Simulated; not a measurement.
# Alpha-In2S3 ferroelectric layer monolayer in a perpendicular field

Wanted: the out-of-plane response of the alpha-In2S3 ferroelectric layer monolayer. A positive field points along +c.

Program: an electronic-structure code. Level of theory: plane-wave DFT, LDA, built-in PAW, in the first sound run; inputs show where later runs differ. Results are calculated unless marked as measured.

This is a report of a sequence of runs, with most program output left out.

## (1) Starting point

The cell holds 5 atoms: 3 S and 2 In. Its edges and angles: a = 3.940 Å, b = 3.940 Å, c = 24.625 Å, α = 90.0°, β = 90.0°, γ = 120.0°. Vacuum lies along c.

## (2) Relaxing the slab

The starting cell is a guess, so the in-plane lattice and the atoms are relaxed first, with the slab cut off from its images along the normal. The program lengthens the vector along the normal by itself, so c and the volume that it reports differ from the typed ones.

File input.yaml:

```yaml
crystal:
  lattice:
    - [3.94, 0.0, 0.0]
    - [-1.97, 3.4121400909, 0.0]
    - [0.0, 0.0, 24.6250659211]
  atoms:
    - { symbol: S, position: [0.0, 0.0, 0.3654812551] }
    - { symbol: In, position: [0.3333333333, 0.6666666667, 0.4157703626] }
    - { symbol: S, position: [0.3333333333, 0.6666666667, 0.5160746627] }
    - { symbol: In, position: [0.6666666667, 0.3333333333, 0.5837574595] }
    - { symbol: S, position: [0.0, 0.0, 0.6345187449] }
  periodic: [true, true, false]
kpoints:
  mp_grid: { grid: [12, 12, 1] }
hamiltonian:
  xc: lda
scf:
  occupations: { method: fermi_dirac, width: 0.05 }
  convergence: { dr2_threshold: 1.0e-09 }
relax:
  f_tol: 0.004
  max_steps: 90
  cell: {}
output:
  write_potential: true
  write_density: true
  volumetric_format: npy
```

Command:

```
> dft run input.yaml --threads 4 --pin off --max-ram 6144MiB --backend cpu --events-out ev --progress --plain --runs-dir out
```

It took 60 s on 4 threads of AMD EPYC 7R43, shared host; peak memory 0.79 GiB; 3.8 min of CPU time.

Step by step:

| step | energy less that of the first step (eV) | largest force component (eV/Å) | volume (Å³) |
| --- | --- | --- | --- |
| 1 | 0.0000 | 1.0452 | 498.10 |
| 2 | -0.2749 | 0.4278 | 484.18 |
| 3 | -0.3051 | 0.1700 | 471.51 |
| 4 | -0.3076 | 0.0371 | 469.05 |
| 5 | -0.3078 | 0.0067 | 468.95 |
| 6 | -0.3078 | 0.0031 | 468.85 |
| 7* | -0.3067 | 0.0032 | 468.85 |

Relaxation steps marked * repeat the geometry before them on a plane-wave basis chosen anew for their cell, so energy and pressure can jump there.

Forces are held to the 6 operations that the run works with; a distortion that breaks them can't arise in this run.

```csv
cell as run,before,after,change
a (Å),3.940,3.823,-3.0 %
b (Å),3.940,3.823,-3.0 %
```

The atoms that moved most (Å, along periodic axes as changes of fractional coordinates times the final cell, across vacuum about the mean position):

```
atom     dx     dy      dz  length
  S1  0.000  0.000   0.175   0.175
  S5  0.000  0.000  -0.143   0.143
 In4  0.000  0.000  -0.097   0.097
 In2  0.000  0.000   0.083   0.083
  S3  0.000  0.000  -0.018   0.018
```

Final coordinates:

```cif
data_structure
_symmetry_space_group_name_H-M 'P 1'
_symmetry_Int_Tables_number 1
_cell_length_a 3.8226
_cell_length_b 3.8226
_cell_length_c 37.0501
_cell_angle_alpha 90.000
_cell_angle_beta 90.000
_cell_angle_gamma 120.000
_cell_volume 468.85
loop_
_atom_site_label
_atom_site_type_symbol
_atom_site_fract_x
_atom_site_fract_y
_atom_site_fract_z
_atom_site_occupancy
S1 S 0.00000 0.00000 0.24765 1
In2 In 0.33333 0.66667 0.27857 1
S3 S 0.33333 0.66667 0.34253 1
In4 In 0.66667 0.33333 0.38536 1
S5 S 0.00000 0.00000 0.41786 1
```

The lattice constant a goes from 3.940 to 3.823 Å.

## (3) Single point, field 0

A sawtooth potential applies the field, turning back in the middle of the vacuum. With the dipole correction the typed value is the field outside the slab. The induced dipole is small, so the SCF threshold is tight.

The cell differs from the one that the last finished run ended in (c 37.050 → 24.306 Å).

File input.yaml:

```yaml
crystal:
  lattice:
    - [3.8226018953, 0.0, 0.0]
    - [-1.9113009476, 3.3104703499, 0.0]
    - [0.0, 0.0, 24.3064167346]
  atoms:
    - { symbol: S, position: [0.0, 0.0, 0.370272595] }
    - { symbol: In, position: [0.3333333333, 0.6666666667, 0.417414885] }
    - { symbol: S, position: [0.3333333333, 0.6666666667, 0.5149011671] }
    - { symbol: In, position: [0.6666666667, 0.3333333333, 0.5801912932] }
    - { symbol: S, position: [0.0, 0.0, 0.629727405] }
kpoints:
  mp_grid: { grid: [12, 12, 1] }
  band_path:
    path: [[0, 0, 0], [0.5, 0, 0], [0.33333333, 0.33333333, 0], [0, 0, 0]]
    npoints: 16
hamiltonian:
  xc: lda
scf:
  occupations: { method: fermi_dirac, width: 0.02585 }
  convergence: { dr2_threshold: 1.0e-10 }
efield:
  axis: 3
  dipole_correction: true
  ramp_position: 0.97
  ramp_width: 0.06
  amplitude: 0
output:
  dos: { projected: true, e_range: [-6, 5] }
  bader: true
  write_potential: true
  write_density: true
  volumetric_format: npy
  elf: true
```

It took 28 s on 4 threads; peak memory 0.69 GiB.

This step gave:

| Quantity | Value |
| --- | --- |
| gap on the k-mesh | 1.140 eV |
| dipole along the normal | -0.1066 e·Å |
| gap along the path | 1.137 eV |
| smallest direct gap along the path | 1.179 eV |
| step between the vacuum levels | 1.524 eV |
| ionisation energy, upper face | 7.166 eV |
| electron affinity, upper face | 6.029 eV |
| ionisation energy, lower face | 5.642 eV |
| gap, the smaller of path and mesh | 1.137 eV |

Running mean over a fixed 2.6 Å (it still follows the layers) of the planar mean; the ramp of the sawtooth is left out. Table of electron's electrostatic potential energy less the Fermi level by z:

z (Å), electron's electrostatic potential energy less the Fermi level (eV) and a bar from the least value:
```
        3       5.04 ##########################
        4       5.04 ##########################
        5       5.04 ##########################
        6       5.02 ##########################
        7       4.52 #########################
        8       0.84 #################
        9      -4.51 ####
       10      -6.18 
       11      -3.09 #######
       12      -1.23 ############
       13      -3.74 ######
       14      -5.50 ##
       15      -4.28 ####
       16       0.87 #################
       17       5.31 ###########################
       18       6.51 ##############################
       19       6.56 ##############################
       20       6.57 ##############################
       21       6.57 ##############################
```

The density of states has structure finer than the step of the table below, so its rows give means over 0.25 eV, whole bins alone (the curve runs from -6 to 2.52 eV). Peaks (eV: height): -5.920: 10.1, -4.260: 17.0, -3.630: 6.60, -2.990: 8.28, -1.230: 11.8, -0.900: 14.2, 2.160: 6.80.

Density of states against energy, zero at the Fermi level of the run, which the smearing sets inside the gap; means over each step:

energy (eV), density of states (states/eV a cell) and a bar:
```
    -5.75        1.9 #########
    -5.50        1.0 #####
    -5.25        0.7 ###
    -5.00        0.6 ###
    -4.75        0.9 ####
    -4.50        1.1 #####
    -4.25        6.3 ##############################
    -4.00        3.0 ##############
    -3.75        3.6 #################
    -3.50        3.8 ##################
    -3.25        2.7 #############
    -3.00        4.2 ####################
    -2.75        4.3 #####################
    -2.50        4.4 #####################
    -2.25        2.8 #############
    -2.00        2.5 ############
    -1.75        2.5 ############
    -1.50        2.7 #############
    -1.25        4.6 ######################
    -1.00        4.5 ######################
    -0.75        4.1 ####################
    -0.50        0.2 #
    -0.25        0.0 
     0.00        0.0 
     0.25        0.0 
     0.50        0.0 
     0.75        0.2 #
     1.00        0.2 #
     1.25        0.3 #
     1.50        1.5 #######
     1.75        2.4 ###########
     2.00        3.2 ###############
     2.25        4.3 #####################
```

Projected DOS per atom over height of the atomic layer and energy from the Fermi level. Layers: S In S In S from below.

Ten even steps from '_' (0.00 states/eV) to '@' (2.64 states/eV), each cell a mean:
```
::==..::..
::==......
..::______
__________
__________
__________
__________
__________
____**__@@
____==__%%
____--__==
..__--__--
--__==..--
**__==..::
**........
**..--..::
==..::....
==::++::::
..________
__________
______..__
____..--::
```
Columns: height of the atomic layer (Å) from 9 to 15.3 (not evenly spaced); rows upwards: energy from the Fermi level (eV) from -5.96 to 2.5.

Electronic bands along the path, in eV, zero at the Fermi level of the run, which the smearing sets inside the gap:

```csv
point,band 19,band 20,band 21,band 22,band 23,band 24,band 25,band 26
Γ,-1.09,-1.09,-0.64,-0.64,0.54,2.17,3.46,4.53
halfway,-2.08,-1.90,-1.23,-0.64,1.71,2.51,3.22,4.66
M,-2.69,-2.47,-1.20,-0.77,1.36,1.84,2.56,4.55
halfway,-2.88,-2.65,-1.64,-0.91,2.03,2.17,3.31,4.60
K,-2.98,-2.84,-2.10,-0.87,2.14,2.46,3.82,4.60
halfway,-2.80,-1.62,-1.28,-1.02,2.09,2.73,3.63,4.20
Γ,-1.09,-1.09,-0.64,-0.64,0.54,2.17,3.46,4.53
```

Electrostatic potential energy in the ca plane at fractional y = 0.667, with atoms of In and S within 0.2 Å of it. With pseudopotentials it is smooth inside the atoms' cores, unlike the true potential.

Ten even steps from '0' (-39 eV) to '9' (5 eV), each cell a mean:
```
99999999999999999998888888999999887788899999
99999999999999999998888899999999887778889999
99999999999999999999888888999999887788899999
99999999999999999999887767899888888889999999
99999999999999999999874213787534789999999999
99999999999999999999851000474000489999999999
99999999999999999999840000363020279999999999
99999999999999999999861000575100489999999999
99999999999999999999875224788645788999999999
99999999999999999999888778899988888888999999
```
Columns run along c (16.0 Å, from fractional 0.06 to 0.72 of the cell; values clipped at the 3rd and 97th percentile), rows up along a (3.8 Å). Atoms in or near the plane, at fractional coordinates: In at (0.42, 0.33), S at (0.51, 0.33).

ELF in the ca plane at fractional y = 0.667, with atoms of In and S within 0.2 Å of it. It is the smooth field of the valence electrons, not physical close to the nuclei.

Ten even steps from '0' (0.00) to '9' (0.88), each cell a mean:
```
00000000000000012467776421001232112247876531
00000000000000013578877521000001112247887531
00000000000000002467776421112343212247776421
00000000000000000234543222236888521235553210
00000000000000000011222222258999841111111000
00000000000000000000122001269747962000000000
00000000000000000000121000268403862000000000
00000000000000000001122001268758962000000000
00000000000000000012322222258999841122221000
00000000000000001245553222235787421245554310
```
Columns run along c (16.0 Å, from fractional 0.06 to 0.72 of the cell), rows up along a (3.8 Å). Atoms in or near the plane, at fractional coordinates: In at (0.42, 0.33), S at (0.51, 0.33).

Valence density in the ca plane at fractional y = 0.667, with atoms of In and S within 0.2 Å of it. It is the smooth field of the valence electrons, not physical close to the nuclei.

Ten steps, logarithmic in the rise over the least value, from '0' (0 e/Å³) to '9' (11 e/Å³), each cell a mean:
```
00000000000000000012222211000111122333321000
00000000000000000012232210000001123333321000
00000000000000000012222211001111122233221000
00000000000000000001222322112233222222110000
00000000000000000001124564323444321111100000
00000000000000000000136897434545431000000000
00000000000000000000147998544424431000000000
00000000000000000000136886434545421000000000
00000000000000000001123554223444321111100000
00000000000000000001222222111222222222211000
```
Columns run along c (16.0 Å, from fractional 0.06 to 0.72 of the cell), rows up along a (3.8 Å). Atoms in or near the plane, at fractional coordinates: In at (0.42, 0.33), S at (0.51, 0.33).

The gap is 1.14 eV, with the valence edge 7.17 eV and the conduction edge 6.03 eV under the upper vacuum level.

## (4) Atoms held, field 0.1 V/Å

input.yaml, as its differences from that of step 3:

```diff
@@ -26,6 +26,4 @@
   ramp_width: 0.06
-  amplitude: 0
+  amplitude: 0.1
 output:
-  dos: { projected: true, e_range: [-6, 5] }
-  bader: true
   write_potential: true
@@ -33,2 +31 @@
   volumetric_format: npy
-  elf: true
```

It took 14 s on 4 threads; peak memory 0.62 GiB; 53 s of CPU time.

The dipole is -0.0521 e·Å, 0.0545 e·Å from its value without field, and the gap 1.099 eV.

## (5) Atoms held, field -0.1 V/Å

input.yaml, as its differences from that of step 4:

```diff
@@ -26,3 +26,3 @@
   ramp_width: 0.06
-  amplitude: 0.1
+  amplitude: -0.1
 output:
```

Wall time 14 s (4 threads); peak memory 0.62 GiB.

The dipole is -0.161 e·Å, -0.0544 e·Å from its value without field, and the gap 1.175 eV.

## (6) Atoms held, field 0.2 V/Å

input.yaml, as its differences from that of step 5:

```diff
@@ -26,3 +26,3 @@
   ramp_width: 0.06
-  amplitude: -0.1
+  amplitude: 0.2
 output:
```

The job ended after 16 s (4 threads; peak memory 0.62 GiB).

The dipole is 0.00245 e·Å, 0.109 e·Å from its value without field, and the gap 1.061 eV.

## (7) Single point, field -0.2 V/Å

input.yaml, as its differences from that of step 6:

```diff
@@ -26,3 +26,3 @@
   ramp_width: 0.06
-  amplitude: 0.2
+  amplitude: -0.2
 output:
```

Run time: 14 s. Hardware: 4 threads; peak memory 0.62 GiB; 52 s of CPU time.

The dipole is -0.215 e·Å, -0.109 e·Å from its value without field, and the gap 1.211 eV.

## (8) Atoms held, field 0.35 V/Å

input.yaml, as its differences from that of step 7:

```diff
@@ -26,4 +26,6 @@
   ramp_width: 0.06
-  amplitude: -0.2
+  amplitude: 0.35
 output:
+  dos: { projected: true, e_range: [-6, 5] }
+  bader: true
   write_potential: true
@@ -31 +33,2 @@
   volumetric_format: npy
+  elf: true
```

Run time: 32 s. Hardware: 4 threads; peak memory 0.68 GiB; 2 min of CPU time.

The dipole is 0.0844 e·Å, 0.191 e·Å from its value without field, and the gap 1.004 eV.

## (9) Response, atoms held

This step: plane-wave DFT, LDA, built-in PAW; response to a field along the normal, atoms held.

The dipoles give the slope, and the difference of two potentials shows where the field is screened.

Numbers from this step:

- equivalent conductor thickness p/(ε₀AE): 7.787 Å
- distance between the outer atoms: 6.306 Å

Dipole of the cell against applied field:

| applied field (V/Å) | dipole of the cell (e·Å) |
| --- | --- |
| -0.200 | -0.215 |
| -0.100 | -0.161 |
| 0.000 | -0.107 |
| 0.100 | -0.0521 |
| 0.200 | 0.00245 |
| 0.350 | 0.0844 |

Local field over the applied field, running mean. From the potentials at -0.1 and 0.1 V/Å; running mean over 2.5 Å. Local field over applied field against z:

z (Å), local field over applied field and a bar:
```
      4.5      0.999 ##############################
      5.0      0.997 ##############################
      5.5      0.992 ##############################
      6.0      0.974 #############################
      6.5      0.929 ############################
      7.0      0.833 #########################
      7.5      0.683 ####################
      8.0      0.510 ##############
      8.5      0.337 #########
      9.0      0.197 ####
      9.5      0.128 ##
     10.0      0.115 #
     10.5      0.113 #
     11.0      0.116 ##
     11.5      0.106 #
     12.0      0.078 
     12.5      0.068 
     13.0      0.072 
     13.5      0.069 
     14.0      0.078 
     14.5      0.100 #
     15.0      0.142 ##
     15.5      0.245 ######
     16.0      0.404 ###########
     16.5      0.581 #################
     17.0      0.749 ######################
     17.5      0.880 ##########################
     18.0      0.953 ############################
     18.5      0.984 ##############################
     19.0      0.995 ##############################
     19.5      0.999 ##############################
     20.0      1.000 ##############################
```

Electrons, planar mean, per unit field. Table of induced electron density by z:

```
z (Å)  induced electron density (e/Å³ per V/Å)
  4.5                                   2.8e-6
  5.0                                   9.8e-6
  5.5                                   3.4e-5
  6.0                                   1.1e-4
  6.5                                   3.4e-4
  7.0                                   9.5e-4
  7.5                                  0.00219
  8.0                                  0.00345
  8.5                                  0.00237
  9.0                                   8.4e-4
  9.5                                   3.7e-4
 10.0                                 -0.00100
 10.5                                  -9.8e-4
 11.0                                   8.0e-4
 11.5                                   8.3e-4
 12.0                                   7.4e-5
 12.5                                   8.2e-4
 13.0                                 -0.00123
 13.5                                  -6.6e-4
 14.0                                   9.0e-4
 14.5                                   4.7e-4
 15.0                                  -7.4e-4
 15.5                                 -0.00114
 16.0                                 -0.00318
 16.5                                 -0.00309
 17.0                                 -0.00162
 17.5                                  -6.4e-4
 18.0                                  -2.2e-4
 18.5                                  -6.6e-5
 19.0                                  -1.9e-5
 19.5                                  -5.4e-6
 20.0                                  -1.5e-6
```

The smaller of the gaps on the path and on the k-mesh, counted as 0 under 0.03 eV. The gap by applied field:

| applied field (V/Å) | gap (eV) |
| --- | --- |
| -0.200 | 1.21 |
| -0.100 | 1.17 |
| 0.000 | 1.14 |
| 0.100 | 1.10 |
| 0.200 | 1.06 |
| 0.350 | 1.00 |

By hand: between -0.1 and 0.1 V/Å the dipole changes by 0.1089 e·Å, a slope of 0.5446 e·Å²/V. A perfect conductor of thickness t has p = ε₀AEt, so t = 180.95 × 0.5446 / 12.655 = 7.79 Å (e/ε₀ = 180.95 V·Å, A in Å²).

The induced dipole is that of a conductor 7.79 Å thick.

## (10) Field on, atoms free, field 0.1 V/Å

This step: plane-wave DFT, LDA, built-in PAW.

Now the atoms may follow the field. A weak field makes forces of meV/Å to tens of meV/Å, so the force tolerance is set well below the usual one.

input.yaml, the sections that differ from step 8:

```yaml
kpoints:
  mp_grid: { grid: [12, 12, 1] }
efield:
  axis: 3
  dipole_correction: true
  ramp_position: 0.97
  ramp_width: 0.06
  amplitude: 0.1
relax:
  f_tol: 0.001
  max_steps: 60
output:
  write_potential: true
  write_density: true
  volumetric_format: npy
# crystal, hamiltonian, scf: as in step 8
```

Wall time 23 s (4 threads); peak memory 0.6 GiB; 84 s of CPU time.

No atom moved by 0.005 Å in the relaxation.

Numbers from this step:

* gap on the k-mesh: 1.120 eV
* dipole along the normal: -0.05026 e·Å

The relaxation took 5 steps and lowered the energy by 9.8e-5 eV; the largest force on the free atoms ends at 1.5e-4 eV/Å.

The dipole is -0.0503 e·Å, 0.0563 e·Å from its value without field, and the gap on the mesh 1.120 eV.

## (11) Field on, atoms free, field -0.1 V/Å

The opposite sign, again from the field-free geometry; the difference of the two cancels what relaxes without a field.

input.yaml, as its differences from that of step 10:

```diff
@@ -23,3 +23,3 @@
   ramp_width: 0.06
-  amplitude: 0.1
+  amplitude: -0.1
 relax:
```

Run time: 19 s. Hardware: 4 threads; peak memory 0.57 GiB; 69 s of CPU time.

No atom moved by 0.005 Å in the relaxation.

This step gave:

```
gap on the k-mesh       : 1.162 eV
dipole along the normal : -0.1625 e·Å
```

The relaxation took 4 steps and lowered the energy by 7.2e-5 eV; the largest force on the free atoms ends at 9.6e-4 eV/Å.

The dipole is -0.163 e·Å, -0.0560 e·Å from its value without field, and the gap on the mesh 1.162 eV.

(Continued in part 2 of 2.)

[Logs are printed without paths, hosts, clocks, repeated set-up lines and the standing remarks that a program may print on its own settings, such as how far it seeks lower states.]

[Hosts, paths, dates, database ids (printed as entryN), source tags and the programs' standing remarks are cut or masked in the printed files.]

[Maps of the electrostatic potential energy from the program leave out the sawtooth potential of an applied field or a dipole correction, so their vacuum need not be flat; planar profiles and work functions include it.]

[The density of states shown here was stored with 400 of the rows of the run's finer table, so its peaks can read low, often by over a quarter, or be missed, and its means over a window can be off by a tenth or more.]
